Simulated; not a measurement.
# Be10PdAu (Au on 50 % of the Pd sites, one arrangement): spectral function in the small cell's zone, part 2 of 3

How much of the parent's band structure survives the second element in Be10PdAu (Au on 50 % of the Pd sites, one arrangement)? Spin–orbit coupling is left out of the bands unless a step names it.

DFT, PBEsol, plane-wave PAW, default files, scalar-relativistic (the session's first sound run).

So far: The starting structure; Relaxation.

The structure was built from a prototype and need not be the compound's stable phase.

## 3. Unfolding onto the small cell

The supercell folds the bands of 4 small cells together. Projecting each state on the small cell's wave vectors undoes that and gives the initial-state part of what angle-resolved photoemission maps, without matrix elements.

File input.yaml:

```yaml
crystal:
  lattice:
    - [6.0515624772, 0.0, 0.0]
    - [0.0, 6.0515624772, 0.0]
    - [0.0, 0.0, 6.0515624772]
  atoms:
    - { symbol: Pd, position: [0.0, 0.0, 0.0] }
    - { symbol: Au, position: [0.5, 0.5, 0.0] }
    - { symbol: Au, position: [0.5, 0.0, 0.5] }
    - { symbol: Pd, position: [0.0, 0.5, 0.5] }
    - { symbol: Be, position: [0.3710734444, 0.3764963302, 0.3764963302] }
    - { symbol: Be, position: [0.8783618653, 0.8733536228, 0.3733536228] }
    - { symbol: Be, position: [0.8783618653, 0.3733536228, 0.8733536228] }
    - { symbol: Be, position: [0.3710734444, 0.8764963302, 0.8764963302] }
    - { symbol: Be, position: [0.3710734444, 0.6235036698, 0.6235036698] }
    - { symbol: Be, position: [0.8783618653, 0.1266463772, 0.6266463772] }
    - { symbol: Be, position: [0.8783618653, 0.6266463772, 0.1266463772] }
    - { symbol: Be, position: [0.3710734444, 0.1235036698, 0.1235036698] }
    - { symbol: Be, position: [0.6289265556, 0.6235036698, 0.3764963302] }
    - { symbol: Be, position: [0.1216381347, 0.1266463772, 0.3733536228] }
    - { symbol: Be, position: [0.1216381347, 0.6266463772, 0.8733536228] }
    - { symbol: Be, position: [0.6289265556, 0.1235036698, 0.8764963302] }
    - { symbol: Be, position: [0.6289265556, 0.3764963302, 0.6235036698] }
    - { symbol: Be, position: [0.1216381347, 0.8733536228, 0.6266463772] }
    - { symbol: Be, position: [0.1216381347, 0.3733536228, 0.1266463772] }
    - { symbol: Be, position: [0.6289265556, 0.8764963302, 0.1235036698] }
    - { symbol: Be, position: [0.7617609833, 0.75, 0.75] }
    - { symbol: Be, position: [0.2382390167, 0.25, 0.75] }
    - { symbol: Be, position: [0.2382390167, 0.75, 0.25] }
    - { symbol: Be, position: [0.7617609833, 0.25, 0.25] }
kpoints:
  mp_grid: { grid: [6, 6, 6] }
scf:
  occupations: { method: fermi_dirac, width: 0.05 }
  n_extra_bands: 25
hamiltonian:
  xc: pbesol
  pseudopotentials: { kind: paw }
output:
  forces: true
  stress: true
  efg: { contact_densities: true }
  dos:
    projected:
      site_lists:
        Pd1: [0, 3]
        Au2: [1, 2]
        Be5: [4, 7, 8, 11, 12, 15, 16, 19]
        Be6: [5, 6, 9, 10, 13, 14, 17, 18]
        Be21: [20, 21, 22, 23]
    de: 0.05
    e_range: [-30, 12]
    method: { smearing: { sigma: 0.1, scheme: gaussian } }
  eigenstates:
    kpoints:
      - [0.0, 0.0, 0.0]
      - [0.0, 0.0, -0.1]
      - [0.0, 0.0, -0.2]
      - [0.0, 0.0, -0.3]
      - [0.0, 0.0, -0.4]
      - [0.0, 0.0, -0.5]
      # [... 32 more points ...]
      - [0.25, 0.0, 0.0]
      - [0.125, 0.0, 0.0]
    e_range: [-9.0, 4.0]
    unfold: { supercell_matrix: [[-1, 1, 1], [1, -1, 1], [1, 1, -1]] }
```

On the command line:

```console
$ dft run input.yaml --threads 8 --pin off --max-ram 12288MiB --backend cpu --events-out ev --progress --plain --runs-dir out
```

Numbers of over 12 decimals in the logs are rounded to 6 here.

Log:

```text
[...]
Pd, Au: output.efg is read without spin–orbit coupling, which moves field gradients at and beside such atoms by some per cent and up to a factor of two; PAW files take it under magnetization.noncollinear and magnetization.spin_orbit
[...]
Crystal: 24 atoms, lattice volume = 221.617 Å³
Basis set: ecut = 420 eV, 4385 PW (Γ), exchange–correlation on 90×90×90 points (8 copies of the dense FFT grid, shifted against one another)
Bands: 82, of which v1, the nominal top of the filled ones, is band 57 counted from 1 (56 counted from 0)
Symmetry: 16 space group operations
[...]
k-points: 40 of 216 (time reversal used)
[...]
SCF iter   1: F=—  HF=-41640.302707 eV  |F-HF|=—  |Δ(HF+E_count)|=         —  Δρ=6.97e-3  dr2=1.26e-1  ethr=1.77e-3  ⟨swp⟩=9.2  Hψ=18247  notcnv=0  defer=337
[...]
SCF iter   6: F=-41640.277009 eV  HF=-41640.277009 eV  |F-HF|=2.05e-8  |Δ(HF+E_count)|=   1.48e-7  Δρ=3.26e-6  dr2=3.02e-8  ethr=8.77e-11  ⟨swp⟩=13.2  Hψ=17816  notcnv=0
SCF 1 converged in 6 iterations: F = -41640.277009 eV  dr2 = 3.02e-8
[...]
NSCF: frozen V_eff on 40 k-points
SCF converged after 6 iterations
Free energy (F): -41640.277009 eV
[...]
Internal energy: -41640.259772 eV  (E = F + TS)
E sigma→0 (E₀):  -41640.268391 eV
Entropy (-TS):   -0.017237 eV (-0.718 meV/atom)
Fermi energy:    12.055231 eV
[...]
--- Forces (eV/Å), atoms counted from 1 ---
  atom   1  Pd    -0.00000000    -0.00000000    -0.00000000
  atom   2  Au     0.00000000     0.00000000    -0.00000000
  atom   3  Au     0.00000000     0.00000000    -0.00000000
  atom   4  Pd    -0.00000000     0.00000000    -0.00000000
  atom   5  Be    -0.00358940    -0.00293749    -0.00293749
  atom   6  Be    -0.00787955    -0.00240824    -0.00240824
  atom   7  Be    -0.00787955    -0.00240824    -0.00240824
  atom   8  Be    -0.00358940    -0.00293749    -0.00293749
  atom   9  Be    -0.00358940     0.00293749     0.00293749
  atom  10  Be    -0.00787955     0.00240824     0.00240824
  atom  11  Be    -0.00787955     0.00240824     0.00240824
  atom  12  Be    -0.00358940     0.00293749     0.00293749
  atom  13  Be     0.00358940     0.00293749    -0.00293749
  atom  14  Be     0.00787955     0.00240824    -0.00240824
  atom  15  Be     0.00787955     0.00240824    -0.00240824
  atom  16  Be     0.00358940     0.00293749    -0.00293749
  atom  17  Be     0.00358940    -0.00293749     0.00293749
  atom  18  Be     0.00787955    -0.00240824     0.00240824
  atom  19  Be     0.00787955    -0.00240824     0.00240824
  atom  20  Be     0.00358940    -0.00293749     0.00293749
  atom  21  Be    -0.00022181     0.00000000     0.00000000
  atom  22  Be     0.00022181     0.00000000     0.00000000
  atom  23  Be     0.00022181    -0.00000000     0.00000000
  atom  24  Be    -0.00022181    -0.00000000     0.00000000
  max |Σ_I F_I| component: 2.99e-17 eV/Å
--- Stress (GPa, compression-positive) ---
       -2.640840       0.000000       0.000000
        0.000000      -2.962221       0.000000
        0.000000      -0.000000      -2.962221
  P = ⅓ Tr σ = -2.8551 GPa (-28.551 kbar)
--- PAW observables at the nuclei: V_zz in 10²¹ V/m², potentials from the cell's mean, atoms counted from 1 ---
  atom   1  Pd V_zz =    -0.502111   η = 0.0000   by run symmetry: allowed
            electrostatic potential = -7245.664760 V   contact ρ = 864362.896935 e/Å³
  atom   2  Au V_zz =    +0.968482   η = 0.0000   by run symmetry: allowed
            electrostatic potential = -16449.292220 V   contact ρ = 13062331.735003 e/Å³
  atom   3  Au V_zz =    +0.968482   η = 0.0000   by run symmetry: allowed
            electrostatic potential = -16449.292220 V   contact ρ = 13062331.735003 e/Å³
  atom   4  Pd V_zz =    -0.502111   η = 0.0000   by run symmetry: allowed
            electrostatic potential = -7245.664760 V   contact ρ = 864362.896935 e/Å³
  atom   5  Be V_zz =    -0.421768   η = 0.2906   by run symmetry: allowed
            electrostatic potential = -247.277690 V   contact ρ = 235.763183 e/Å³
  atom   6  Be V_zz =    -0.380262   η = 0.3218   by run symmetry: allowed
            electrostatic potential = -247.441391 V   contact ρ = 235.779421 e/Å³
  atom   7  Be V_zz =    -0.380262   η = 0.3218   by run symmetry: allowed
            electrostatic potential = -247.441391 V   contact ρ = 235.779421 e/Å³
  atom   8  Be V_zz =    -0.421768   η = 0.2906   by run symmetry: allowed
            electrostatic potential = -247.277690 V   contact ρ = 235.763183 e/Å³
  atom   9  Be V_zz =    -0.421768   η = 0.2906   by run symmetry: allowed
            electrostatic potential = -247.277690 V   contact ρ = 235.763183 e/Å³
  atom  10  Be V_zz =    -0.380262   η = 0.3218   by run symmetry: allowed
            electrostatic potential = -247.441391 V   contact ρ = 235.779421 e/Å³
  atom  11  Be V_zz =    -0.380262   η = 0.3218   by run symmetry: allowed
            electrostatic potential = -247.441391 V   contact ρ = 235.779421 e/Å³
  atom  12  Be V_zz =    -0.421768   η = 0.2906   by run symmetry: allowed
            electrostatic potential = -247.277690 V   contact ρ = 235.763183 e/Å³
  atom  13  Be V_zz =    -0.421768   η = 0.2906   by run symmetry: allowed
            electrostatic potential = -247.277690 V   contact ρ = 235.763183 e/Å³
  atom  14  Be V_zz =    -0.380262   η = 0.3218   by run symmetry: allowed
            electrostatic potential = -247.441391 V   contact ρ = 235.779421 e/Å³
  atom  15  Be V_zz =    -0.380262   η = 0.3218   by run symmetry: allowed
            electrostatic potential = -247.441391 V   contact ρ = 235.779421 e/Å³
  atom  16  Be V_zz =    -0.421768   η = 0.2906   by run symmetry: allowed
            electrostatic potential = -247.277690 V   contact ρ = 235.763183 e/Å³
  atom  17  Be V_zz =    -0.421768   η = 0.2906   by run symmetry: allowed
            electrostatic potential = -247.277690 V   contact ρ = 235.763183 e/Å³
  atom  18  Be V_zz =    -0.380262   η = 0.3218   by run symmetry: allowed
            electrostatic potential = -247.441391 V   contact ρ = 235.779421 e/Å³
  atom  19  Be V_zz =    -0.380262   η = 0.3218   by run symmetry: allowed
            electrostatic potential = -247.441391 V   contact ρ = 235.779421 e/Å³
  atom  20  Be V_zz =    -0.421768   η = 0.2906   by run symmetry: allowed
            electrostatic potential = -247.277690 V   contact ρ = 235.763183 e/Å³
  atom  21  Be V_zz =    -0.109238   η = 0.8117   by run symmetry: allowed
            electrostatic potential = -245.517567 V   contact ρ = 235.361735 e/Å³
  atom  22  Be V_zz =    -0.109238   η = 0.8117   by run symmetry: allowed
            electrostatic potential = -245.517567 V   contact ρ = 235.361735 e/Å³
  atom  23  Be V_zz =    -0.109238   η = 0.8117   by run symmetry: allowed
            electrostatic potential = -245.517567 V   contact ρ = 235.361735 e/Å³
  atom  24  Be V_zz =    -0.109238   η = 0.8117   by run symmetry: allowed
            electrostatic potential = -245.517567 V   contact ρ = 235.361735 e/Å³
--- Band table (eV; the first three rows and the last of 40) ---
  k-point 0: bands = [... 53 lower, 11.0004, 11.1443, 11.1443, 11.2439, 11.2439, 11.3614, 14.2804, 14.4730, ... 21 higher]
  k-point 1: bands = [... 53 lower, 10.8365, 10.9110, 11.1394, 11.2190, 11.2531, 11.2992, 13.6489, 14.6375, ... 21 higher]
  k-point 2: bands = [... 53 lower, 10.6397, 10.6670, 10.7167, 11.3957, 11.4903, 11.4929, 12.3393, 15.4646, ... 21 higher]
  k-point 39: bands = [... 53 lower, 10.0407, 10.1144, 10.1144, 13.3671, 13.3671, 13.3760, 13.3760, 13.5082, ... 21 higher]
```

It took 51 s on 8 threads of Arm Neoverse N1, shared host; peak memory 1.7 GiB.

This step gave:

* pressure: -2.855 GPa
* zero of energy: Fermi level
* share of occupied states in no projected shell: 0.1966 of the occupied states in the window
* DOS at the Fermi level: 1.835 states/eV/cell

A(k,E), total over k along the path and E. Zero: Fermi level.

Ten even steps from '0' (0.0 eV⁻¹) to '9' (5.4 eV⁻¹), each cell a mean:
```
940000000002011479522211011000
210000000001322122451001210000
010000000001200110015555200000
000000000001020100000000010000
001000000010002000000000010000
000200000110001100000000002000
620122212000011236310000001321
262000110000010142353000002201
004100000000100310103420020010
001400002222102200010144200011
000322220003333000011001200002
000173000121130000001232321100
223214202211212222210000031111
110012674333221111122111125667
222112344211111222222444321234
010013432344443110112222332212
223453223213333322221111222232
444411112331001344433232113321
443221111111245444444334433321
001234444333431110112100012234
000000011342000000000121235411
000000122111000000000012220122
```
Columns: k along the path (Å⁻¹) from 0 to 4.66 (not evenly spaced); rows upwards: E (eV) from -8.7 to 2.68.

Peaks of A(k,E) at the labelled points: for each region the eleven nearest the zero at most, each over 6 % of that point's highest, and the highest may be left out; weight and spread sum the levels within three half widths or 0.3 eV, so near peaks share levels. Peaks of the spectral function, the first 40 of 61 rows:

```tsv
point	weight on	E (eV)	A (1/eV)	weight near the peak	rms spread of levels (eV)
Γ	total	-6.82	6.572	1.585	0
Γ	total	-6.52	3.213	2.851	0.24
Γ	total	-6.22	3.59	2.005	0.176
Γ	total	-6.1	3.762	1.379	0.072
Γ	total	-5.08	1.523	0.751	0.149
Γ	total	-4.76	2.703	0.809	0.041
Γ	total	-4	3.961	0.99	-
Γ	total	-0.8	8.829	2.993	0.099
Γ	total	2.24	5.766	3.956	0.084
Γ	total	2.42	12.39	3.956	0.084
X	total	-7.22	4.132	1	0
X	total	-6.26	2.376	1	0.103
X	total	-6.06	2.41	1	0.103
X	total	-5.56	2.376	1	0.136
X	total	-5.28	2.511	1	0.136
X	total	-4.98	4.388	1	-
X	total	-4.54	4.88	2.5	0.107
X	total	-4.34	6.361	3	0.139
X	total	-2.76	2.363	1	0.089
X	total	-2.58	2.373	1	0.089
X	total	-0.92	3.949	1	0
U	total	-5.44	2.219	1.424	0.112
U	total	-5.2	4.041	1.715	0.16
U	total	-4.96	1.706	1.299	0.11
U	total	-4.4	3.06	1.358	0.113
U	total	-4.18	3.153	1.358	0.113
U	total	-3.74	1.084	0.717	0.091
U	total	-3.52	2.651	1.239	0.155
U	total	-3.3	2.393	1.092	0.117
U	total	-2.22	3.86	0.984	0.02
U	total	0.14	3.901	0.983	0
K	total	-5.44	2.219	1.424	0.112
K	total	-5.2	4.041	1.715	0.16
K	total	-4.96	1.706	1.299	0.11
K	total	-4.4	3.06	1.358	0.113
K	total	-4.18	3.153	1.358	0.113
K	total	-3.74	1.084	0.717	0.091
K	total	-3.52	2.651	1.239	0.155
K	total	-3.3	2.393	1.092	0.117
K	total	-2.22	3.86	0.984	0.02
```

The DOS has structure finer than the step of the table below, so its rows give means over 0.5 eV, whole bins alone (the curve runs from -12.9 to 6.33 eV). Peaks (eV: height): total -7.08: 16.0, -6.17: 16.0, -4.88: 19.6, 5.62: 14.3; Be 2s -8.78: 3.93, -7.67: 5.15, -7.17: 5.17, -3.17: 5.07; Au 5d -6.88: 11.8, -6.08: 8.72; Pd 4d -4.88: 13.4, -4.38: 8.04; Be 2p* -2.08: 5.76, 3.12: 6.52, 4.53: 5.66, 5.62: 9.55.

* holds the states left over by the projection beside any projected weight of its own, shared among the starred shells. DOS against E, zero at the Fermi level; means over each step; 7 of 9 lines; values in states/eV/cell:

```tsv
E (eV)	total	Be 2s	Au 5d	Pd 4d	Be 2p*	Au 6s	Au 6p*
-12.0	0	0	0	0	0	0	0
-11.5	0.0110	0.00876	0	0	7.5e-5	0.00197	8.9e-6
-11.0	0.762	0.602	5.4e-4	3.8e-4	0.00593	0.144	9.9e-4
-10.5	1.77	1.35	0.00562	0.00451	0.0170	0.376	0.00355
-10.0	2.18	1.61	0.0218	0.0169	0.0273	0.481	0.00612
-9.5	2.83	2.05	0.0679	0.0459	0.0467	0.587	0.00982
-9.0	3.34	2.53	0.203	0.0879	0.0782	0.390	0.0156
-8.5	4.16	2.93	0.574	0.138	0.115	0.341	0.0198
-8.0	6.58	4.20	1.66	0.261	0.174	0.212	0.0299
-7.5	11.6	4.73	5.59	0.603	0.379	0.169	0.0488
-7.0	15.5	3.50	9.97	1.09	0.601	0.168	0.0696
-6.5	10.5	1.69	6.79	0.973	0.517	0.372	0.0550
-6.0	12.8	2.53	6.17	2.73	0.751	0.478	0.0802
-5.5	10.9	2.53	2.13	4.70	0.879	0.484	0.0913
-5.0	16.7	2.19	2.19	10.3	1.19	0.547	0.122
-4.5	10.1	1.64	0.596	6.28	1.09	0.261	0.112
-4.0	8.78	2.68	0.594	3.17	1.79	0.179	0.183
-3.5	8.56	3.11	0.647	2.72	1.68	0.0655	0.172
-3.0	10.5	3.42	0.579	2.34	3.38	0.130	0.341
-2.5	7.43	2.01	0.293	0.997	3.29	0.189	0.330
-2.0	8.02	1.48	0.220	0.605	4.66	0.118	0.466
-1.5	4.32	0.614	0.103	0.253	2.74	0.0704	0.274
-1.0	2.47	0.360	0.0838	0.167	1.53	0.0210	0.153
-0.5	3.18	0.880	0.161	0.367	1.46	0.0244	0.146
0.0	2.95	0.664	0.118	0.245	1.58	0.0294	0.158
0.5	3.94	0.617	0.126	0.249	2.43	0.0298	0.243
1.0	3.78	0.577	0.103	0.177	2.41	0.0239	0.241
1.5	3.06	0.832	0.0944	0.161	1.62	0.0190	0.163
2.0	4.26	1.30	0.0858	0.136	2.20	0.0915	0.221
2.5	6.73	1.97	0.0854	0.168	3.54	0.251	0.355
3.0	8.29	1.95	0.117	0.198	4.85	0.206	0.485
3.5	7.71	1.62	0.0856	0.129	4.80	0.121	0.480
4.0	6.63	1.97	0.0779	0.109	3.53	0.241	0.353
4.5	8.23	2.49	0.0945	0.116	4.50	0.131	0.450
5.0	7.14	1.69	0.0638	0.0847	4.34	0.0832	0.435
5.5	10.8	2.05	0.0682	0.0901	7.05	0.0995	0.706
6.0	8.62	1.23	0.0428	0.0525	6.03	0.0491	0.604
```

This run's widths, added to any smearing of the DOS itself: Gaussian 0.6 eV, Lorentzian 0.05 eV plus 0.05 an eV of depth. Intensity against binding energy, zero at the Fermi level; values in % of the maximum within 13 eV:

```tsv
binding energy (eV)	21.2 eV	60 eV	900 eV	1486.7 eV	5414.7 eV
-1.0	0.658	0.589	0.539	0.520	0.384
-0.5	1.04	0.874	0.786	0.746	0.536
0.0	4.61	3.42	2.92	2.67	1.80
0.5	9.62	6.87	5.87	5.33	3.53
1.0	8.22	5.38	4.58	4.20	2.90
1.5	11.9	7.32	6.16	5.58	3.84
2.0	20.2	13.2	11.3	10.0	6.55
2.5	26.6	19.9	17.9	15.6	9.41
3.0	39.8	32.9	30.7	26.3	14.9
3.5	46.1	40.5	38.9	33.2	18.2
4.0	53.1	48.6	48.8	40.8	21.2
4.5	76.5	73.2	76.2	63.4	32.0
5.0	99.7	97.1	99.7	86.0	48.3
5.5	85.1	83.3	80.8	76.0	52.8
6.0	85.4	85.7	76.7	82.7	72.7
6.5	91.7	93.7	79.8	93.4	90.9
7.0	96.0	97.7	81.0	97.2	97.4
7.5	69.7	68.9	55.8	66.6	66.6
8.0	38.2	35.9	28.1	32.9	32.6
8.5	20.7	18.1	13.6	15.4	15.1
9.0	12.8	10.5	7.56	8.29	8.25
9.5	8.67	6.65	4.67	5.00	5.22
10.0	6.28	4.60	3.15	3.32	3.64
10.5	4.48	3.23	2.16	2.26	2.51
11.0	2.81	2.10	1.44	1.51	1.62
11.5	-	1.28	0.958	1.02	1.02
12.0	-	0.900	0.714	0.769	0.731
12.5	-	0.706	0.575	0.620	0.577
```

Maxima picked by a test of local sharpness, so broad peaks and shoulders can be missing; peaks within 0.45 eV of a curve's cut are left out. Valence peaks, by row:

```tsv
photon energy (eV)	binding energy (eV)	height (% of the maximum within 13 eV)	main shell	its share (%)
21.2	6.85	97.81	Au 5d	81.14
21.2	5	100	Pd 4d	71.05
21.2	0.6	9.749	Pd 4d	35.52
60	6.85	100	Au 5d	85.39
60	5	97.38	Pd 4d	72.58
60	0.55	6.936	Pd 4d	49.95
900	6.8	83.5	Au 5d	83.88
900	5	100	Pd 4d	79.44
900	0.55	5.93	Pd 4d	65.67
1487	6.85	100	Au 5d	89.96
1487	5.05	86.33	Pd 4d	68.88
1487	0.55	5.377	Pd 4d	55.06
5415	6.85	100	Au 5d	95.84
```

Shapes are the site's partial DOS without matrix elements, which overweights lines from ligand s bands. The intensity by emission energy less the core level's binding energy, zero at the Fermi level; read off at these points; values in % of the unpolarised maximum:

```tsv
emission energy less the core level's binding energy (eV)	Pd L-beta2	Au L-beta5
-12.50	4.06	22.0
-12.00	4.70	25.4
-11.50	5.50	29.5
-11.00	6.54	34.5
-10.50	7.90	40.6
-10.00	9.71	47.9
-9.50	12.1	56.4
-9.00	15.4	65.9
-8.50	19.9	76.0
-8.00	26.0	85.7
-7.50	34.0	93.7
-7.00	44.6	98.7
-6.58	55.8	100.0
-6.50	58.2	99.9
-6.00	74.3	97.2
-5.50	89.9	91.3
-5.00	99.2	83.4
-4.78	100.0	79.5
-4.50	97.8	74.5
-4.00	87.6	65.6
-3.50	73.9	57.3
-3.00	59.9	49.8
-2.50	47.0	43.1
-2.00	36.1	37.4
-1.50	27.7	32.4
-1.00	21.6	28.1
-0.50	17.0	24.5
0.00	13.4	21.4
0.50	10.6	18.7
1.00	8.41	16.5
```

Sums over each group's atoms; left-over states aren't shared out by site. Site centres, by row:

```tsv
group	element	shell	occupied states	centre of occupied part (eV)	centre up to the window's top (eV)
Pd1	Pd	5s	0.05503	-8.815	-8.463
Pd1	Pd	4d	18.98	-4.704	-4.375
Au2	Au	6s	2.911	-6.964	-4.962
Au2	Au	5d	19.35	-6.387	-6.13
Be5	Be	2s	9.964	-6.093	-3.48
Be6	Be	2s	9.962	-6.142	-3.569
Be21	Be	2s	4.562	-5.923	-2.745
```

Shapes are the site's partial DOS without matrix elements, which overweights lines from ligand s bands. Emission peaks, by row:

```tsv
line	energy (eV)	height (%)
Pd L-beta2	-4.8	100
Au L-beta5	-6.6	100
```

Broadened DOS, unweighted empty DOS against E, zero at the Fermi level; read off at these points:

E (eV), broadened DOS, unweighted empty DOS (states/eV/cell) and a bar:
```
    -0.93        0.0 
    -0.72        0.0 
    -0.53        0.1 
    -0.42        0.2 
    -0.23        0.7 ##
    -0.03        1.7 #####
     0.17        3.0 ########
     0.38        3.7 ##########
     0.47        3.7 ###########
     0.68        3.7 ##########
     0.88        3.7 ##########
     1.07        3.8 ###########
     1.27        3.8 ###########
     1.48        3.4 ##########
     1.57        3.2 #########
     1.77        3.4 ##########
     1.98        4.1 ############
     2.17        5.1 ###############
     2.38        6.0 #################
     2.48        6.4 ##################
     2.67        6.9 ####################
     2.88        7.6 ######################
     3.08        8.4 ########################
     3.17        8.5 ########################
     3.27        8.5 ########################
     3.38        8.2 #######################
     3.58        7.3 #####################
     3.77        6.7 ###################
     3.98        6.7 ###################
     4.17        7.3 #####################
     4.38        7.9 #######################
     4.47        8.1 #######################
     4.67        8.2 #######################
     4.88        7.8 ######################
     5.08        7.6 ######################
     5.28        8.5 ########################
     5.38        9.2 ##########################
     5.58       10.5 ##############################
     5.78       10.4 ##############################
```

The spectra weight each projected shell by its atomic cross section (Dirac–Hartree–Slater) and angular factor, for unpolarised light with the analyser at 54.7° from the beam. Broadening, on top of any smearing of the DOS itself: a Gaussian of 0.6 eV and a Lorentzian of 0.05 eV plus 0.05 times the binding energy (full widths), Fermi edge at 20 K. Curves are cut 10 eV under the photon energy, above any shell that the free atom's threshold puts out of reach, or at the lower edge of the window: 11.2 eV at 21.2 eV, 12.9 eV at 60 eV, 12.9 eV at 900 eV, 12.9 eV at 1486.7 eV and 12.9 eV at 5414.7 eV. A star in tables and legends marks shells that hold the states left over by the projection (19.7 % of the filled ones), a stand-in for orbitals that the files don't project on. Dipole terms alone, which is rough above 3 keV; no background, satellites or final-state effects.

How the area divides among the shells (%):

```tsv
shell	21.2 eV	60 eV	900 eV	1486.7 eV	5414.7 eV
Au 6s	0.2	0.1	0.8	1.0	2.9
Au 5d	43.7	50.3	45.8	58.6	79.2
Be 2s	12.7	7.7	2.2	1.4	0.7
Pd 4d	38.6	41.1	51.0	38.8	16.7
Be 2p*	4.5	0.7	0.0	0.0	0.0
```

Cross sections used, in Mb an electron:

```tsv
shell	21.2 eV	60 eV	900 eV	1486.7 eV	5414.7 eV
Au 6s	0.081	0.010	6.0e-4	2.8e-4	3.0e-5
Au 5d	3.0	1.3	0.0053	0.0024	1.2e-4
Be 2s	0.70	0.15	2.0e-4	4.6e-5	8.1e-7
Pd 4d	2.7	1.0	0.0061	0.0016	2.7e-5
Be 2p*	0.45	0.026	2.4e-6	3.4e-7	1.7e-9
```

(Part 2 of 3 ends here.)

[Logs are printed without paths, hosts, clocks, repeated set-up lines and the standing remarks that a program may print on its own settings, such as how far it seeks lower states.]

[Hosts, paths, dates, database ids (printed as entryN), source tags and the programs' standing remarks are cut or masked in the printed files.]

[Maps of the electrostatic potential energy from the program leave out the sawtooth potential of an applied field or a dipole correction, so their vacuum need not be flat; work functions include it.]
